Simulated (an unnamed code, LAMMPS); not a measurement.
# Liquid Mg at 900 K (70 atoms): cheaper and dearer calculations compared

One fixed geometry of liquid Mg at 900 K (70 atoms) is solved on a ladder of settings. A setting counts as converged where the r.m.s. difference of forces stays under 1 % of the r.m.s. force.

Main program and level: unnamed code; Kohn-Sham DFT, PBE, PAW (set soft_2), plane waves.

**1. The structure**

The cell holds 70 atoms: 70 Mg. Its edges and angles: a = 12.073 Å, b = 12.073 Å, c = 12.073 Å, α = 90.0°, β = 90.0°, γ = 90.0°. 70 atoms (70 Mg) placed at random at 1.59 g/cm³, melted at 1150 K for 10 ps at fixed volume with the EAM Mg potential (Sun et al., Phys. Rev. B 73, 024116 (2006)). Snapshot at the end of a hold of 10 ps at 900 K and zero pressure.

What the set-up can't give: The network of bonds at the start is that of the classical potential that made the cell, and needn't be the one that DFT or experiment would give.

**2. How the cell was made**

A classical potential supplies the starting structure, since it reaches far longer times than DFT.

This step: classical MD, EAM Mg potential (Sun et al., Phys. Rev. B 73, 024116 (2006)) (LAMMPS 22 Jul 2025 - Update 4).

File in.lmp:

```
# melt-quench of Mg70
units metal
atom_style atomic
boundary p p p
region box block 0 12.1145 0 12.1145 0 12.1145
create_box 1 box
mass 1 24.3050   # Mg
create_atoms 1 random 70 171238 NULL overlap 2.12 maxtry 2000
pair_style eam/fs
pair_coeff * * Mg_mm.eam.fs Mg
neigh_modify delay 0 every 1 check yes
thermo_style custom step time temp pe press density
thermo_modify norm yes
timestep 0.002
thermo 100
min_style cg
minimize 1e-4 1e-4 200 2000
reset_timestep 0
velocity all create 1150 171239 mom yes dist gaussian
fix lim all nve/limit 0.05
fix lan all langevin 1150 1150 0.2 171240 zero yes
thermo 500
run 1000 post no
unfix lim
unfix lan
thermo 833
fix md all nvt temp 1150 1150 0.2
run 5000 post no
unfix md
thermo 833
fix md all npt temp 1150 900 0.2 iso 0 0 2
run 2500 post no
unfix md
compute msd all msd com yes
thermo 1250
fix md all npt temp 900 900 0.2 iso 0 0 2
run 5000 post no
print "== T900: mean square displacement over the hold $(c_msd[4]:%.2f) A^2"
unfix md
uncompute msd
write_dump all custom T900.dump id type xs ys zs modify sort id
```

The run is started by

```console
$ lmp -in in.lmp -log none -nocite
```

Numbers of over 12 decimals in the logs are rounded to 6 here.

Output:

```text
LAMMPS (22 Jul 2025 - Update 4)
Created orthogonal box = (0 0 0) to (12.1145 12.1145 12.1145)
Created 70 atoms
   Step          Time           Temp          PotEng         Press         Density
         0   0              0             -0.56051911     71017.696      1.5890086
        67   0.134          0             -1.4159293     -20328.07       1.5890086
Minimization stats:
  Stopping criterion = energy tolerance
  Energy initial, next-to-last, final =
    -0.560519112598341  -1.41581286201747  -1.41592927215151
  Force two-norm initial, final = 17.289291 0.16766016
  Iterations, force evaluations = 67 90
   Step          Time           Temp          PotEng         Press         Density
         0   0              1150          -1.4159293     -14166.177      1.5890086
       500   1              1043.1528     -1.2536393      7975.2734      1.5890086
[... 6 lines left out ...]
      3332   6.664          1148.9797     -1.248057       6246.4922      1.5890086
      4165   8.33           1393.2837     -1.2439656      7181.4993      1.5890086
      4998   9.996          1091.0439     -1.2434543      14265.919      1.5890086
      5831   11.662         1223.1229     -1.2723072      4521.1423      1.5890086
[... 1 line left out ...]
   Step          Time           Temp          PotEng         Press         Density
[... 5 lines left out ...]
   Step          Time           Temp          PotEng         Press         Density
[... 2 lines left out ...]
     10000   20             899.24397     -1.2669753      3532.1911      1.5845321
     11250   22.5           892.03589     -1.2928554     -5893.0452      1.5665536
     12500   25             947.18226     -1.2833722      3799.5947      1.5951204
     13500   27             862.22558     -1.2925784      1546.3106      1.6053533
== T900: mean square displacement over the hold 23.48 A^2
```

**3. Plane-wave single point**

The first run fixes the reference, at a cutoff of 420 eV.

File input.yaml:

```yaml
crystal:
  lattice:
    - [12.07325, 0.0, 0.0]
    - [0.0, 12.07325, 0.0]
    - [0.0, 0.0, 12.07325]
  atoms:
    - { symbol: Mg, position: [0.46624, 0.21044, 0.53343] }
    - { symbol: Mg, position: [0.33835, 0.98284, 0.66501] }
    - { symbol: Mg, position: [0.08349, 0.62789, 0.24904] }
    - { symbol: Mg, position: [0.75891, 0.37558, 0.99666] }
    - { symbol: Mg, position: [0.35405, 0.65105, 0.90345] }
    - { symbol: Mg, position: [0.74627, 0.79671, 0.81987] }
    - { symbol: Mg, position: [0.8006, 0.48035, 0.77601] }
    - { symbol: Mg, position: [0.39408, 0.18794, 0.78296] }
    - { symbol: Mg, position: [0.48506, 0.79379, 0.73049] }
    - { symbol: Mg, position: [0.90147, 0.62364, 0.95584] }
    - { symbol: Mg, position: [0.47158, 0.00192, 0.38833] }
    - { symbol: Mg, position: [0.9917, 0.09403, 0.44486] }
    - { symbol: Mg, position: [0.7711, 0.40546, 0.55729] }
    - { symbol: Mg, position: [0.28902, 0.15883, 0.33427] }
    - { symbol: Mg, position: [0.5516, 0.0088, 0.91864] }
    - { symbol: Mg, position: [0.12317, 0.53466, 0.80318] }
    - { symbol: Mg, position: [0.05225, 0.2825, 0.83493] }
    - { symbol: Mg, position: [0.71944, 0.25674, 0.75031] }
    - { symbol: Mg, position: [0.35214, 0.4387, 0.90486] }
    - { symbol: Mg, position: [0.96453, 0.79603, 0.1449] }
    - { symbol: Mg, position: [0.0092, 0.82324, 0.8791] }
    - { symbol: Mg, position: [0.77297, 0.87522, 0.03036] }
    - { symbol: Mg, position: [0.58513, 0.59691, 0.85935] }
    - { symbol: Mg, position: [0.53741, 0.67612, 0.37128] }
    - { symbol: Mg, position: [0.35638, 0.61052, 0.19178] }
    - { symbol: Mg, position: [0.92813, 0.66709, 0.6453] }
    - { symbol: Mg, position: [0.90394, 0.91228, 0.6061] }
    - { symbol: Mg, position: [0.9308, 0.45042, 0.15193] }
    - { symbol: Mg, position: [0.36555, 0.59267, 0.65404] }
    - { symbol: Mg, position: [0.70681, 0.12554, 0.10031] }
    - { symbol: Mg, position: [0.6004, 0.02463, 0.6739] }
    - { symbol: Mg, position: [0.08347, 0.18825, 0.2179] }
    - { symbol: Mg, position: [0.78043, 0.64055, 0.14489] }
    - { symbol: Mg, position: [0.66504, 0.92621, 0.25749] }
    - { symbol: Mg, position: [0.12082, 0.88878, 0.53531] }
    - { symbol: Mg, position: [0.91716, 0.19896, 0.60814] }
    - { symbol: Mg, position: [0.31072, 0.45033, 0.43189] }
    - { symbol: Mg, position: [0.60864, 0.20795, 0.30398] }
    - { symbol: Mg, position: [0.89553, 0.01339, 0.24453] }
    - { symbol: Mg, position: [0.99124, 0.43546, 0.61669] }
    - { symbol: Mg, position: [0.91001, 0.79586, 0.38642] }
    - { symbol: Mg, position: [0.19522, 0.41988, 0.11215] }
    - { symbol: Mg, position: [0.55581, 0.43692, 0.43536] }
    - { symbol: Mg, position: [0.07754, 0.00355, 0.03685] }
    - { symbol: Mg, position: [0.33014, 0.86674, 0.25249] }
    - { symbol: Mg, position: [0.4178, 0.3701, 0.2032] }
    - { symbol: Mg, position: [0.22199, 0.76734, 0.02767] }
    - { symbol: Mg, position: [0.53021, 0.28394, 0.009] }
    - { symbol: Mg, position: [0.94004, 0.22392, 0.02664] }
    - { symbol: Mg, position: [0.42932, 0.05501, 0.1363] }
    - { symbol: Mg, position: [0.66069, 0.8431, 0.52434] }
    - { symbol: Mg, position: [0.5176, 0.38223, 0.72383] }
    - { symbol: Mg, position: [0.1844, 0.77832, 0.73865] }
    - { symbol: Mg, position: [0.06463, 0.35118, 0.42225] }
    - { symbol: Mg, position: [0.83737, 0.5761, 0.35298] }
    - { symbol: Mg, position: [0.25008, 0.21236, 0.98393] }
    - { symbol: Mg, position: [0.87807, 0.03591, 0.83164] }
    - { symbol: Mg, position: [0.13285, 0.94866, 0.28819] }
    - { symbol: Mg, position: [0.66083, 0.44276, 0.23548] }
    - { symbol: Mg, position: [0.31168, 0.95237, 0.92421] }
    - { symbol: Mg, position: [0.17358, 0.65456, 0.53253] }
    - { symbol: Mg, position: [0.85406, 0.28471, 0.3423] }
    - { symbol: Mg, position: [0.13097, 0.02616, 0.75277] }
    - { symbol: Mg, position: [0.18814, 0.17431, 0.56997] }
    - { symbol: Mg, position: [0.36276, 0.80037, 0.49846] }
    - { symbol: Mg, position: [0.61892, 0.59613, 0.62837] }
    - { symbol: Mg, position: [0.51082, 0.80886, 0.05413] }
    - { symbol: Mg, position: [0.7673, 0.07968, 0.454] }
    - { symbol: Mg, position: [0.55845, 0.56166, 0.07922] }
    - { symbol: Mg, position: [0.25426, 0.39281, 0.67567] }
kpoints:
  mp_grid: { grid: [2, 2, 2] }
hamiltonian:
  xc: pbe
scf:
  occupations: { method: methfessel_paxton, width: 0.15 }
output:
  forces: true
  stress: true
  populations: true
  dos:
    method: { smearing: { sigma: 0.15 } }
    de: 0.1
    projected: { site_lists: { Mg: [Mg] } }
  eigenvalues: true
  bader: true
  write_density: true
  write_potential: true
  volumetric_format: npy
  elf: true
```

The run is started by

```console
$ dft run input.yaml --threads 8 --pin off --max-ram 15872MiB --backend cpu --events-out ev --progress --plain --runs-dir out
```

Output:

```text
Engine: dft, x86_64-unknown-linux-gnu
Pseudopotentials: kind: paw
Pseudopotential: Mg, paw, valence charge 10, recommended cutoff 420 eV (normal), Mg.paw
[... 5 lines on functional and potentials left out ...]
Crystal: 70 atoms, lattice volume = 1759.838 Å³
Basis set: ecut = 420 eV, 34457 PW (Γ), exchange–correlation on 162×162×162 points (8 copies of the dense FFT grid, shifted against one another)
Bands: 420, of which v1, the nominal top of the filled ones, is band 350 counted from 1 (349 counted from 0)
Symmetry: 1 space group operations
Space group: P1 (ITA 1), of the structure as read, at distance tolerance 1.2e-4 Å
k-points: 8
[... 3 lines on functional and potentials left out ...]
Initial density: superposition of atomic densities (neutral atoms: chi_scale 0, normalization atom), corrected by the library's trained network
Initial wavefunctions: pseudopotential atomic-orbital guess
Functional: x = pbe(κ = 0.804, μ = 0.219515), c = pbe(β = 0.066725)
SCF iter   1: F=—  HF=-134650.035895 eV  |F-HF|=—  |Δ(HF+E_count)|=         —  Δρ=1.30e-3  dr2=3.59e-1  ethr=1.77e-3  ⟨swp⟩=10.0  Hψ=14101  notcnv=0
preconditioner: auto → Kerker (q_TF=auto, 2.340 Å⁻¹)  [metal: Δε(μ)=0.004 eV  Ē_g=4.560 eV  σ=0.150 eV  W_gap=0.02  n_scr=388 (ndim 8)  ℏωp=10.5 eV  f_vac=0.000  D(μ)=41.83/eV (n_scr^D=250)]
SCF iter   2: F=—  HF=-134650.034736 eV  |F-HF|=—  |Δ(HF+E_count)|=   1.16e-3  S|Δr|=    0.00e0  Δρ=9.55e-4  dr2=1.76e-1  ethr=5.13e-5  ⟨swp⟩=1.0  Hψ=3864  notcnv=0
SCF iter   3: F=—  HF=-134650.016040 eV  |F-HF|=—  |Δ(HF+E_count)|=   1.87e-2  S|Δr|=    0.00e0  Δρ=2.26e-4  dr2=5.56e-3  ethr=2.51e-5  ⟨swp⟩=2.0  Hψ=3375  notcnv=0
SCF iter   4: F=—  HF=-134650.015208 eV  |F-HF|=—  |Δ(HF+E_count)|=   8.32e-4  S|Δr|=    0.00e0  Δρ=1.12e-4  dr2=1.02e-3  ethr=7.94e-7  ⟨swp⟩=2.0  Hψ=3437  notcnv=0
SCF iter   5: F=—  HF=-134650.015059 eV  |F-HF|=—  |Δ(HF+E_count)|=   1.49e-4  S|Δr|=    0.00e0  Δρ=2.63e-5  dr2=4.14e-5  ethr=1.46e-7  ⟨swp⟩=2.0  Hψ=3549  notcnv=0
SCF iter   6: F=—  HF=-134650.016351 eV  |F-HF|=—  |Δ(HF+E_count)|=   1.29e-3  S|Δr|=    0.00e0  Δρ=1.02e-5  dr2=5.69e-6  ethr=5.91e-9  ⟨swp⟩=2.1  Hψ=5518  notcnv=0
SCF iter   7: F=—  HF=-134650.016350 eV  |F-HF|=—  |Δ(HF+E_count)|=   5.92e-7  S|Δr|=    0.00e0  Δρ=3.44e-6  dr2=8.88e-7  ethr=8.13e-10  ⟨swp⟩=2.0  Hψ=5373  notcnv=0
SCF iter   8: F=-134650.016350 eV  HF=-134650.016350 eV  |F-HF|=2.25e-8  |Δ(HF+E_count)|=   8.97e-8  S|Δr|=    0.00e0  Δρ=9.02e-7  dr2=4.62e-8  ethr=1.43e-11  ⟨swp⟩=12.2  Hψ=22423  notcnv=0
SCF 1 converged in 8 iterations: F = -134650.016350 eV  dr2 = 4.62e-8
  greatest PAW one-centre occupation: 1.000 electrons in one spin orbital (limit 2), on the Mg atom at site 11 (counted from 0), in its partial waves of l = 0
SCF converged after 8 iterations
Stability not checked: this state was not tested for a lower state beside it, because cold or Methfessel-Paxton smearing, or corrected tetrahedra, fill the levels in a way that the test cannot read (fill_not_monotonic; see scf.lower_state_search)
Free energy (F): -134650.016350 eV
Harris-Foulkes:  -134650.016350 eV  (|F-HF|=2.25e-8)
Internal energy: -134650.011589 eV  (E = F + TS)
E sigma→0 (E₀):  -134650.015160 eV
Entropy (-TS):   -0.004761 eV (-0.068 meV/atom)
Fermi energy:    4.877615 eV
Step filling:    the computed levels leave a gap of 0.0011 eV = 0.0 smearing widths at the electron count; against every level under it full and every level over it empty, smearing changes F+E_penalty+E_count by -9.271 meV and its σ→0 estimate by -8.081 meV
--- Per-component energies (eV) ---
  E_band       = -25595.002105
  E_kinetic    = 5221.753149
  E_local      = -118482.010080  (includes V_loc(G=0)·N_el)
  E_nonlocal   = 6710.288135
  E_hartree    = 42744.868597
  E_xc         = -1973.504649
  E_vxc        = -2545.513858  (∫ρ·V_xc dr)
  E_paw        = -20481.641766  (= ΣΔE_a)
  E_vpaw       = -1989.251865  (= ΣTr[D̂ρ^β])
  E_aug_tail   = -0.000205  (compensation charges beyond the density's cutoff)
  E_ewald      = -48389.764769
  E_smearing   = -0.004761  (= −TS)
  E_closure    = -0.000000  (closes the sum)
  Σ components = -134650.016350   (vs F -134650.016350, Δ=0.00e0)
--- Forces (eV/Å), atoms counted from 1 ---
  atom   1  Mg    -0.15165074     0.09697772     0.04366201
  atom   2  Mg     0.47544457     0.08317904    -0.45946758
  atom   3  Mg     0.58124602    -0.29559933     0.43232006
  atom   4  Mg    -0.32089678     0.34686973    -0.16010127
  atom   5  Mg     0.41119818     0.81093038    -0.38503381
  atom   6  Mg    -0.20302511    -0.18135383    -1.04647682
  atom   7  Mg     0.17437386     0.42277285     0.31834058
  atom   8  Mg    -0.06500036    -0.18654362     0.10119249
  atom   9  Mg     0.26100583     0.28328761     0.25983543
  atom  10  Mg     0.31322245    -0.26791568    -0.51353076
  atom  11  Mg     0.37455940     0.01734344     0.59936295
  atom  12  Mg     1.38718996    -0.69968063    -1.05708855
  atom  13  Mg    -0.48146375    -0.19233647    -0.72598989
  atom  14  Mg     0.18097948     0.25763035     0.12040138
[...]
atom  69  Mg    -0.47830100    -0.07706447    -0.19793011
  atom  70  Mg    -0.13722636    -0.87458406    -0.33132136
  max |Σ_I F_I| component: 1.10e-5 eV/Å
--- Stress (GPa, compression-positive) ---
        0.380691      -0.397582      -0.600695
       -0.397582       0.372978       0.265232
       -0.600695       0.265232       0.968977
  P = ⅓ Tr σ = 0.5742 GPa (5.742 kbar)
--- Band table (eV; the first three rows and the last of 8) ---
  k-point 0: bands = ["-71.4467", "-71.4270", "-71.4155", "-71.4151", [... 404 levels ...], "8.1182", "8.1447", "8.1462", "8.1959", "8.2140", "8.2682", "8.3032", "8.3391", "8.3543", "8.4312", "8.4550", "8.4994"]
[...]
--- Löwdin populations: 70 sites ---
  site symbol       q [e]
     0     Mg      9.4697
     1     Mg      9.4551
     2     Mg      9.5019
[...]
69     Mg      9.4914
  spilling = 0.052108 (of n_electrons = 700.000000)
--- Bader charges: 70 sites ---
  site symbol  charge [e]  shift [e]
     0     Mg      0.1437     0.0000
     1     Mg     -0.0568     0.0001
     2     Mg      0.0200     0.0002
[...]
69     Mg     -0.0970     0.0001
  estimated error of the sums over rays = 6.3e-4 e
```

Run time: 2.9 min. Hardware: 8 threads of AMD EPYC 7R13 (Zen 3), shared host; peak memory 12 GiB; 23 min of CPU time.

The column dr2 measures how far the density is from self-consistency, as an energy; F and HF (Harris–Foulkes) agree once it is small.

The program notes that it cut back its work space to fit the memory limit.

The run gave:

```yaml
free_energy: -134650.0163 eV
free_energy_per_atom: -1923.5717 eV/atom
scf_cycles: 8
pressure: 0.5742 GPa
r_m_s_force_component: 0.4523 eV/Å
longest_force: 1.879 eV/Å
fermi_energy: 4.878 eV
levels_partly_filled_by_over_2_per_cent: 39
spilling_of_the_projection: 0.05211
```

The r.m.s. force component of 0.45 eV/Å and the pressure of 0.57 GPa set the scale for the differences below.

**4. Cutoff 250 eV**

A lower cutoff means fewer plane waves; the question is what that does to the forces. It goes from 420 to 250 eV.

input.yaml, the sections that differ from step 3:

```yaml
output:
  forces: true
  stress: true
  populations: true
  dos:
    method: { smearing: { sigma: 0.08 } }
    de: 0.1
    projected: { site_lists: { Mg: [Mg] } }
  eigenvalues: true
basis:
  ecutwfc: "250 eV"
# crystal, kpoints, hamiltonian, scf: as in step 3
```

Output:

```text
Warning: basis.ecutwfc = 250 eV is below the records' recommended 420 eV, and the density's cutoff is lower with it unless basis.ecutrho_ratio is high enough to keep the records' density cutoff: compare with a run at a higher cutoff
[...]
Crystal: 70 atoms, lattice volume = 1759.838 Å³
Basis set: ecut = 250 eV, 15791 PW (Γ), exchange–correlation on 128×128×128 points (8 copies of the dense FFT grid, shifted against one another)
Bands: 420, of which v1, the nominal top of the filled ones, is band 350 counted from 1 (349 counted from 0)
Symmetry: 1 space group operations
[...]
k-points: 8
[...]
SCF iter   1: F=—  HF=-134635.970105 eV  |F-HF|=—  |Δ(HF+E_count)|=         —  Δρ=5.70e-3  dr2=4.62e-1  ethr=1.77e-3  ⟨swp⟩=9.4  Hψ=14389  notcnv=0
[...]
SCF iter   9: F=-134635.835314 eV  HF=-134635.835314 eV  |F-HF|=1.23e-8  |Δ(HF+E_count)|=   1.10e-8  S|Δr|=    0.00e0  Δρ=6.48e-7  dr2=2.47e-8  ethr=1.43e-11  ⟨swp⟩=9.2  Hψ=13781  notcnv=0
SCF 1 converged in 9 iterations: F = -134635.835314 eV  dr2 = 2.47e-8
[...]
SCF converged after 9 iterations
[...]
Free energy (F): -134635.835314 eV
[...]
Internal energy: -134635.830908 eV  (E = F + TS)
E sigma→0 (E₀):  -134635.834213 eV
Entropy (-TS):   -0.004406 eV (-0.063 meV/atom)
Fermi energy:    4.879537 eV
[...]
--- Forces (eV/Å), atoms counted from 1 ---
  atom   1  Mg    -0.15539075     0.09533433     0.04404127
  atom   2  Mg     0.48135610     0.08145826    -0.46446022
  atom   3  Mg     0.58609886    -0.29941172     0.43448178
  atom   4  Mg    -0.32554105     0.35127455    -0.16458932
  atom   5  Mg     0.40746516     0.81098915    -0.38293050
  atom   6  Mg    -0.20382466    -0.18141174    -1.05544370
  atom   7  Mg     0.17911530     0.42848245     0.32566489
  atom   8  Mg    -0.06533418    -0.19082400     0.10701794
  atom   9  Mg     0.26488839     0.28390237     0.26134249
  atom  10  Mg     0.31436047    -0.27582024    -0.51727813
  atom  11  Mg     0.37884288     0.01962413     0.60813724
  atom  12  Mg     1.39266356    -0.70347361    -1.05574562
  atom  13  Mg    -0.48613892    -0.19294125    -0.73278233
  atom  14  Mg     0.18606198     0.26074836     0.12321267
[...]
atom  69  Mg    -0.47564074    -0.07793176    -0.19976251
  atom  70  Mg    -0.13855966    -0.88414058    -0.33557518
  max |Σ_I F_I| component: 6.40e-5 eV/Å
--- Stress (GPa, compression-positive) ---
        0.386582      -0.395096      -0.599895
       -0.395096       0.379348       0.266503
       -0.599895       0.266503       0.976759
  P = ⅓ Tr σ = 0.5809 GPa (5.809 kbar)
--- Band table (eV; the first three rows and the last of 8) ---
[...]
--- Löwdin populations: 70 sites ---
  site symbol       q [e]
     0     Mg      9.4664
     1     Mg      9.4519
     2     Mg      9.4983
[...]
69     Mg      9.4883
  spilling = 0.052441 (of n_electrons = 700.000000)
```

The job ended after 39 s (8 threads; peak memory 9.2 GiB; 4.8 min of CPU time).

The program notes that the cutoff lies under the one recommended for these potentials.

Forces differ from the reference by 3.8 meV/Å r.m.s., 0.84 % of their size, within a tolerance of 1 %; the energy by +203 meV/atom. The setting is coarser than the default on purpose.

(Part 1 of 2 ends here.)

[Logs are printed without paths, hosts, clocks, repeated set-up lines and the standing remarks that a program may print on its own settings, such as how far it seeks lower states.]

[Hosts, paths, dates, database ids (printed as entryN), source tags and the programs' standing remarks are cut or masked in the printed files.]
